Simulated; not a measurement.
## Cu(111) slab, 3 layers: phonon inputs changed

Which inputs matter for the phonons of Cu(111) slab, 3 layers, and which break the run?

Method: DFT PBEsol, scalar-relativistic, plane waves, PAW.

**1. Set-up**

The cell holds 3 atoms: 3 Cu. Cell: a = 2.470 Å, b = 2.470 Å, c = 32.137 Å, α = 90.0°, β = 90.0°, γ = 120.0°. Vacuum lies along c.

**2. Linear response at the zone centre**

The cell comes from relaxations at this level that are not shown. The zone centre comes first: it holds the modes that light can see, as far as symmetry allows. No field response is asked, since the mesh shows no gap.

Input file input.yaml:

```yaml
crystal:
  lattice:
    - [2.4697446222, 0.0, 0.0]
    - [-1.2348723111, 2.1388615836, 0.0]
    - [0.0, 0.0, 32.1369403581]
  atoms:
    - { symbol: Cu, position: [0.0, 0.0, 0.2028144824] }
    - { symbol: Cu, position: [0.3333333333, 0.6666666667, 0.2671142587] }
    - { symbol: Cu, position: [0.6666666667, 0.3333333333, 0.3314140349] }
  periodic: [true, true, false]
kpoints:
  mp_grid: { grid: [18, 18, 1] }
hamiltonian:
  xc: pbesol
scf:
  occupations: { method: methfessel_paxton, width: 0.15 }
output:
  eigenvalues: true
phonons:
  method: dfpt
```

Launch:

```
> dft run input.yaml --threads 8 --pin off --max-ram 14336MiB --backend cpu --events-out ev --progress --plain --runs-dir out
```

Numbers of over 12 decimals in the logs are rounded to 6 here.

Log:

```text
Warning: crystal.symmetry: narrowed to the stabiliser of the run's FFT grids — unitary ops 12 → 6. A phonons.method: dfpt run fills in the rows of the dynamical matrix that it does not solve by its symmetry operations, which is exact only for operations that map its FFT grids onto themselves: filled in by any other, the frequencies could depend on the order in which like atoms are typed, or, by more than the grids' own error, on where the crystal sits among the grids' points. Excluded: 6 operations. The run can therefore solve more perturbations, solve them on more k-points, or both, and cost more. [rest of the remark cut]
Engine: dft, aarch64-unknown-linux-gnu
Pseudopotentials: kind: paw
Pseudopotential: Cu, paw, valence charge 19, recommended cutoff 420 eV (normal), Cu.paw
Functional definition: PBEsol
  exchange = pbesol_x
  correlation = pbesol_c
Crystal: 3 atoms, lattice volume = 169.762 Å³
Basis set: ecut = 420 eV, 3209 PW (Γ), exchange–correlation on 36×36×432 points (8 copies of the dense FFT grid, shifted against one another)
Bands: 35, of which v1, the nominal top of the filled ones, is band 29 counted from 1 (28 counted from 0)
Symmetry: 12 space group operations
k-points: 91 of 324 (irreducible under 2 space group operations, time reversal used)
Non-local potential: Cu, projectors of the file, l = 0: 3, l = 1: 2, l = 2: 3, l = 3: 1
PAW form: soft (Blöchl's): semilocal exchange-correlation on the pseudo side does not see the compensation charge
PAW frozen core: Cu, regenerated for the run's functional, and the local potential with it (the file was generated under x = pbe(κ = 0.804, μ = 0.219515), c = pbe(β = 0.066725))
PAW one-centre angular grid: Cu, 590 points (default); XC on 64 Gauss nodes
Initial density: superposition of atomic densities (neutral atoms: chi_scale 0, normalization atom), corrected by the library's trained network
Initial wavefunctions: pseudopotential atomic-orbital guess
Functional: x = pbesol(κ = 0.804, μ = 0.123457), c = pbesol(β = 0.046)
SCF iter   1: F=—  HF=-19765.211906 eV  |F-HF|=—  |Δ(HF+E_count)|=         —  Δρ=1.07e-2  dr2=1.44e-1  ethr=1.77e-3  ⟨swp⟩=14.3  Hψ=22153  notcnv=0
preconditioner: auto → LDOS  [metal: Δε(μ)=0.074 eV  Ē_g=8.715 eV  σ=0.150 eV  W_gap=0.37  n_scr=22 (ndim 8)  ℏωp=16.4 eV  f_vac=0.760  D(μ)=2.45/eV (n_scr^D=16)  β→1.0]
SCF iter   2: F=—  HF=-19765.333984 eV  |F-HF|=—  |Δ(HF+E_count)|=   1.22e-1  S|Δr|=    0.00e0  Δρ=2.59e-2  dr2=6.11e-1  ethr=2.52e-4  ⟨swp⟩=3.0  Hψ=8672  notcnv=0  defer=138  recentre
SCF iter   3: F=—  HF=-19765.189613 eV  |F-HF|=—  |Δ(HF+E_count)|=   1.44e-1  S|Δr|=    0.00e0  Δρ=3.10e-3  dr2=1.58e-2  ethr=2.52e-4  ⟨swp⟩=2.6  Hψ=6736  notcnv=0  defer=138
SCF iter   4: F=—  HF=-19765.187204 eV  |F-HF|=—  |Δ(HF+E_count)|=   2.41e-3  S|Δr|=    0.00e0  Δρ=7.21e-4  dr2=1.48e-3  ethr=2.76e-5  ⟨swp⟩=3.3  Hψ=7008  notcnv=0  defer=139
SCF iter   5: F=—  HF=-19765.187241 eV  |F-HF|=—  |Δ(HF+E_count)|=   3.72e-5  S|Δr|=    0.00e0  Δρ=6.55e-4  dr2=6.07e-4  ethr=2.59e-6  ⟨swp⟩=3.0  Hψ=5403  notcnv=0  defer=139
SCF iter   6: F=—  HF=-19765.187176 eV  |F-HF|=—  |Δ(HF+E_count)|=   6.53e-5  S|Δr|=    0.00e0  Δρ=1.44e-4  dr2=2.09e-5  ethr=1.06e-6  ⟨swp⟩=2.7  Hψ=5079  notcnv=0  defer=139
SCF iter   7: F=—  HF=-19765.187206 eV  |F-HF|=—  |Δ(HF+E_count)|=   2.97e-5  S|Δr|=    0.00e0  Δρ=7.10e-5  dr2=1.10e-5  ethr=3.66e-8  ⟨swp⟩=3.4  Hψ=6626  notcnv=0  defer=139
SCF iter   8: F=—  HF=-19765.187220 eV  |F-HF|=—  |Δ(HF+E_count)|=   1.45e-5  S|Δr|=    0.00e0  Δρ=2.50e-5  dr2=1.09e-6  ethr=1.93e-8  ⟨swp⟩=1.8  Hψ=3972  notcnv=0  defer=139
SCF iter   9: F=—  HF=-19765.187236 eV  |F-HF|=—  |Δ(HF+E_count)|=   1.58e-5  S|Δr|=    0.00e0  Δρ=7.55e-6  dr2=5.63e-8  ethr=1.92e-9  ⟨swp⟩=2.8  Hψ=5495  notcnv=0  defer=140
SCF iter  10: F=—  HF=-19765.187236 eV  |F-HF|=—  |Δ(HF+E_count)|=   1.06e-7  S|Δr|=    0.00e0  Δρ=3.46e-6  dr2=1.37e-8  ethr=9.88e-11  ⟨swp⟩=3.2  Hψ=7070  notcnv=0  defer=140
SCF iter  11: F=—  HF=-19765.187236 eV  |F-HF|=—  |Δ(HF+E_count)|=   5.58e-9  S|Δr|=    0.00e0  Δρ=2.01e-6  dr2=4.44e-9  ethr=2.41e-11  ⟨swp⟩=2.0  Hψ=4161  notcnv=0  defer=140
SCF iter  12: F=—  HF=-19765.187236 eV  |F-HF|=—  |Δ(HF+E_count)|=   2.15e-9  S|Δr|=    0.00e0  Δρ=2.23e-7  dr2=6.95e-11  ethr=7.79e-12  ⟨swp⟩=3.0  Hψ=6087  notcnv=0  defer=140
SCF iter  13: F=-19765.187236 eV  HF=-19765.187236 eV  |F-HF|=2.62e-10  |Δ(HF+E_count)|=  1.64e-10  S|Δr|=    0.00e0  Δρ=6.14e-8  dr2=5.18e-12  ethr=1.00e-12  ⟨swp⟩=20.9  Hψ=26489  notcnv=0
SCF 1 converged in 13 iterations: F = -19765.187236 eV  dr2 = 5.18e-12
  greatest PAW one-centre occupation: 1.000 electrons in one spin orbital (limit 2), on the Cu atom at site 2 (counted from 0), in its partial waves of l = 0
DFPT response loops at Γ: preconditioner auto → none (partly filled bands, converged f_vac=0.760); β = 0.50; Broyden in place of MSR1
SCF converged after 13 iterations
Stability not checked: this state was not tested for a lower state beside it, because cold or Methfessel-Paxton smearing, or corrected tetrahedra, fill the levels in a way that the test cannot read (fill_not_monotonic; see scf.lower_state_search)
Free energy (F): -19765.187236 eV
Harris-Foulkes:  -19765.187236 eV  (|F-HF|=2.62e-10)
Internal energy: -19765.180492 eV  (E = F + TS)
E sigma→0 (E₀):  -19765.185550 eV
Entropy (-TS):   -0.006744 eV (-2.248 meV/atom)
Fermi energy:    -4.990013 eV
--- Per-component energies (eV) ---
  E_band       = -2316.942143
  E_kinetic    = 901.433653
  E_local      = -348904.630144  (includes V_loc(G=0)·N_el)
  E_nonlocal   = 1176.046121
  E_hartree    = 173102.815379
  E_xc         = -266.383907
  E_vxc        = -345.219190  (∫ρ·V_xc dr)
  E_paw        = -4880.058075  (= ΣΔE_a)
  E_vpaw       = -1350.204102  (= ΣTr[D̂ρ^β])
  E_aug_tail   = 0.000823  (compensation charges beyond the density's cutoff)
  E_ewald      = 159104.977052
  E_core_change = 0.618607  (= ΣΔE_core)
  E_smearing   = -0.006744  (= −TS)
  E_closure    = -0.000000  (closes the sum)
  Σ components = -19765.187236   (vs F -19765.187236, Δ=0.00e0)
--- Band table (eV; the first three rows and the last of 91) ---
  k-point 0: bands = [... 25 lower, -6.8943, -6.8943, -6.7417, -6.6811, -6.6811, -5.4284, -0.5500 (-0.5532°), -0.1785 (-0.2025°), ... 2 higher]
  k-point 1: bands = [... 25 lower, -7.1163, -6.8971, -6.8526, -6.6812, -6.4519, -5.1298, -0.4622 (-0.4652°), -0.0755 (-0.0997°), ... 2 higher]
  k-point 2: bands = [... 25 lower, -7.2634, -7.0572, -6.9077, -6.6813, -6.0520, -4.4730, -0.1989 (-0.2014°), 0.2333 (0.2086°), ... 2 higher]
  k-point 90: bands = [... 25 lower, -6.7045, -6.5739, -4.9134, -3.7773, -1.3302, 1.7436, 2.3362, 3.5177, ... 2 higher]
  ° read free of the cell's end (the report's vacuum.weakly_bound_levels)
--- Phonons (Γ-DFPT): 6 representative perturbations + reference, on 91 of 324 k-points (Σ response iterations 26) ---
  ASR residual: 1.390e-4 → 0.000e0 eV/Å²; symmetrization residual: 1.615e-5 eV/Å²
  The last average, over the group as it would stand without the narrowing to the FFT grids, took up to 1.197e-6 eV/Å² of the zone centre's force constants
  ASR residual per site (eV/Å²): 3.25e-5 1.39e-4 3.20e-5
  Γ frequencies (cm⁻¹): 0.00 0.00 0.00 52.34 52.34 101.79 101.79 139.87 231.87
  non-analytic LO–TO correction: not included (Born effective charges unavailable; polar crystals: no LO–TO splitting at Γ)
```

The job ended after 45 s (8 threads of Arm Neoverse V2, shared host; peak memory 1.8 GiB).

The column dr2 measures how far the density is from self-consistency, as an energy; F and HF (Harris–Foulkes) agree once it is small.

This step gave:

* gap on the k-mesh: 0 eV
* sum-rule residual before enforcement: 1.39e-4 eV/Å²
* point group: -3m
* area per atom: 1.761 Å²
* highest optical mode at the zone centre (no LO-TO term): 231.9 cm⁻¹
* lowest optical zone-centre mode: 52.34 cm⁻¹

Patterns of degenerate modes are one choice out of their space. Modes at Γ:

```csv
mode,frequency (cm⁻¹),symmetry
1,0.0,acoustic
2,0.0,acoustic
3,0.0,acoustic
4,52.3,Eg
5,52.3,Eg
6,101.8,Eu
7,101.8,Eu
8,139.9,A1g
9,231.9,A2u
```

Displacements in mode 4 (52.3 cm⁻¹), the largest set to 1:
```
Cu1  0.18  1.00  0.00
Cu2  0.00  0.00  0.00
Cu3 -0.18 -1.00  0.00
```

Displacements in mode 8 (139.9 cm⁻¹), the largest set to 1:
```
Cu1  0.00  0.00  1.00
Cu2  0.00  0.00  0.00
Cu3  0.00  0.00 -1.00
```

Before it was imposed, the acoustic sum rule was missed by 1.4e-4 eV/Å². Small misses are needed for a sound result but don't prove that mesh and cutoff are converged. The lowest optical mode is real, 52.3 cm⁻¹.

**3. The dispersion**

Stability and thermal properties need the whole zone. Linear response on a 6×6×1 q mesh gives force constants as far as a supercell of that size would.

input.yaml: that of step 2 with these lines changed.

```diff
@@ -20 +20,10 @@
   method: dfpt
+  qmesh: [6, 6, 1]
+  temperatures: { t_max: 1000, t_step: 50 }
+  qpath:
+    path:
+      - [0.0, 0.0, 0.0]
+      - [0.5, 0.0, 0.0]
+      - [0.33333333, 0.33333333, 0.0]
+      - [0.0, 0.0, 0.0]
+    npoints: 10
```

Log:

```text
[...]
Crystal: 3 atoms, lattice volume = 169.762 Å³
Basis set: ecut = 420 eV, 3209 PW (Γ), exchange–correlation on 36×36×432 points (8 copies of the dense FFT grid, shifted against one another)
Bands: 35, of which v1, the nominal top of the filled ones, is band 29 counted from 1 (28 counted from 0)
Symmetry: 12 space group operations
k-points: 37 of 324 (irreducible under 6 space group operations, time reversal used)
[...]
SCF iter   1: F=—  HF=-19765.211874 eV  |F-HF|=—  |Δ(HF+E_count)|=         —  Δρ=1.06e-2  dr2=1.40e-1  ethr=1.77e-3  ⟨swp⟩=14.2  Hψ=8988  notcnv=0
[...]
SCF iter  14: F=-19765.187236 eV  HF=-19765.187236 eV  |F-HF|=5.82e-11  |Δ(HF+E_count)|=  1.35e-10  S|Δr|=    0.00e0  Δρ=1.52e-8  dr2=3.71e-13  ethr=1.00e-12  ⟨swp⟩=7.8  Hψ=6503  notcnv=0
SCF 1 converged in 14 iterations: F = -19765.187236 eV  dr2 = 3.71e-13
[...]
phonons: the bands overlap, so this run is a metal and interpolates without the dipole-dipole term. If the crystal is really an insulator or semiconductor, its LO-TO splitting is missing
NSCF: frozen V_eff on 37 k-points
WARN: eigensolver did not converge (k=7): 1 band(s) unlocked after 2 eigensolves, warm-restarted (20 sweeps on the last) at ethr=2.77e-12 eV (storage-precision floor; scheduled 1.00e-12 eV) (lowest unlocked band 34, counted from 0; max residual 1.23e-4 eV among the unlocked bands, 1.23e-4 eV over every band; other slots of this pass that fall short are told together in one closing line; warning suppressed until the next SCF loop or pass starts)
WARN: eigensolver did not converge in 9 slots of this pass, the one above among them; of largest residual over every band (k=22): 1 band(s) unlocked (lowest unlocked band 34, counted from 0; max residual 5.64e-4 eV among the unlocked bands, 5.64e-4 eV over every band); of lowest unlocked band (k=7): band 34
[...]
DFPT response loops at q = (0, 0, 0) (fractional): preconditioner auto → none (partly filled bands, converged f_vac=0.760); β = 0.50; Broyden in place of MSR1
[...]
SCF converged after 14 iterations
[...]
Free energy (F): -19765.187236 eV
[...]
Internal energy: -19765.180492 eV  (E = F + TS)
E sigma→0 (E₀):  -19765.185550 eV
Entropy (-TS):   -0.006744 eV (-2.248 meV/atom)
Fermi energy:    -4.990013 eV
[...]
--- Band table (eV; the first three rows and the last of 37) ---
  k-point 0: bands = [... 25 lower, -6.8943, -6.8943, -6.7417, -6.6811, -6.6811, -5.4284, -0.5500 (-0.5532°), -0.1785 (-0.2025°), ... 2 higher]
  k-point 1: bands = [... 25 lower, -7.1163, -6.8971, -6.8526, -6.6812, -6.4519, -5.1298, -0.4622 (-0.4652°), -0.0754 (-0.0997°), ... 2 higher]
  k-point 2: bands = [... 25 lower, -7.2634, -7.0572, -6.9077, -6.6813, -6.0520, -4.4730, -0.1989 (-0.2014°), 0.2333 (0.2086°), ... 2 higher]
  k-point 36: bands = [... 25 lower, -6.8188, -6.7849, -0.9896, -0.9896, -0.4795, 0.0600, 1.5257, 1.5257, ... 2 higher]
  ° read free of the cell's end (the report's vacuum.weakly_bound_levels)
--- Phonons (Γ-DFPT): 6 representative perturbations + reference (Σ response iterations 25) ---
  ASR residual: 8.285e-5 → 0.000e0 eV/Å²; symmetrization residual: 7.496e-6 eV/Å²
[...]
ASR residual per site (eV/Å²): 1.54e-5 8.28e-5 1.54e-5
  Γ frequencies (cm⁻¹): 0.00 0.00 0.00 52.34 52.34 101.79 101.79 139.87 231.87
--- Phonons (arbitrary-q DFPT): 7 irreducible q on the 6×6×1 mesh ---
  q = [0.0000, 0.0000, 0.0000] (star 1, of the zone-centre solve; hermiticity 1.79e-6, symmetrization 5.37e-12, taken by the last average 3.98e-7): -0.00 0.00 0.00 52.34 52.34 101.79 101.79 139.87 231.87
  q = [0.0000, 0.1667, 0.0000] (star 6, 9 solved perturbations on 171 of 324 k-point pairs; hermiticity 2.50e-6, symmetrization 5.52e-10, taken by the last average 8.46e-6): 41.52 68.86 91.65 112.21 123.47 137.88 147.17 173.36 225.81
[...]
q = [0.1667, 0.1667, 0.0000] (star 6, 6 solved perturbations in 1485 linear systems a pass and spin channel, the states on 324 of 324 k-point pairs; hermiticity 3.33e-6, symmetrization 5.89e-10, taken by the last average 1.08e-6): 74.85 125.15 134.39 143.45 156.10 184.82 202.77 224.62 229.06
[...]
sum rule: each row above includes the acoustic sum rule's correction from the zone centre's row sums; it moved no ω² by more than (0.60 cm⁻¹)²
  mesh force constants: q→R imaginary residual 1.26e-18; ASR residual 8.285e-5 → 0.000e0 eV/Å²; symmetrization residual 1.066e-14 eV/Å²
  interpolated dispersion: 31 rows × 9 modes
  density of states and harmonic sums: on the 30×30×1 q-mesh, interpolated from the force constants of a 6×6×1 supercell (no non-analytic term)
  largest difference from the sums on the solved wave vectors: F 2.46e-2 eV, S 3.15e-5 and C_V 6.89e-6 eV/K
  zero-point energy: 0.094329 eV/cell   skipped modes (ω ≤ 0): 3   left out of the sums: 3.70e-4 of the cell's modes: C_V's classical limit lies that fraction below 3 k_B per atom; for a crystal, a wire or a layer, F and S can be off by more, and a phonons.interpolated_qmesh denser along its periods is the remedy for the sampling
```

Elapsed: 10 min, on 8 threads; peak memory 3.9 GiB.

Numbers from this step:

```
sum-rule residual before enforcement                    : 8.28e-5 eV/Å²
lowest frequency on the path                            : 0 cm⁻¹
highest frequency on the path or at a solved wavevector : 279.4 cm⁻¹
mean frequency                                          : 169.1 cm⁻¹
lowest mode on the q mesh (acoustic modes at Γ apart)   : 41.52 cm⁻¹
zero-point energy per atom                              : 31.44 meV
heat capacity at 300 K                                  : 23.48 J/(mol atoms K)
vibrational entropy at 300 K                            : 32.82 J/(mol atoms K)
```

Frequencies (cm⁻¹) solved at each irreducible wavevector; negative means imaginary. Frequencies by wavevector, by row:

```csv
q in reciprocal lattice units,star,mode 1,mode 2,mode 3,mode 4,mode 5,mode 6,mode 7,mode 8,mode 9
0 0 0,1,0,0,0,52.3,52.3,101.8,101.8,139.9,231.9
0 0.1667 0,6,41.5,68.9,91.7,112.2,123.5,137.9,147.2,173.4,225.8
0 0.3333 0,6,88,121.8,131.8,138.9,156.5,181.8,226.9,240.4,249.8
0 -0.5 0,3,113.1,139.2,142.9,158.5,170,176.8,254,261.1,279.4
0.1667 0.1667 0,6,74.8,125.2,134.4,143.4,156.1,184.8,202.8,224.6,229.1
0.1667 0.3333 0,12,113.7,132.8,165.2,170.6,183.8,197.9,238.8,248.2,263.8
0.3333 0.3333 0,2,134.7,134.7,158.5,214.8,214.8,215.2,230.7,242.8,242.8
```

Symmetry leaves 7 wavevectors to solve. The lowest mode among them, the acoustic zeros apart, lies at q = (0, 0.167, 0) and is real, 41.5 cm⁻¹.

(Continued in part 2 of 2.)

[Logs are printed without paths, hosts, clocks, repeated set-up lines and the standing remarks that a program may print on its own settings, such as how far it seeks lower states.]

[Hosts, paths, dates, database ids (printed as entryN), source tags and the programs' standing remarks are cut or masked in the printed files.]
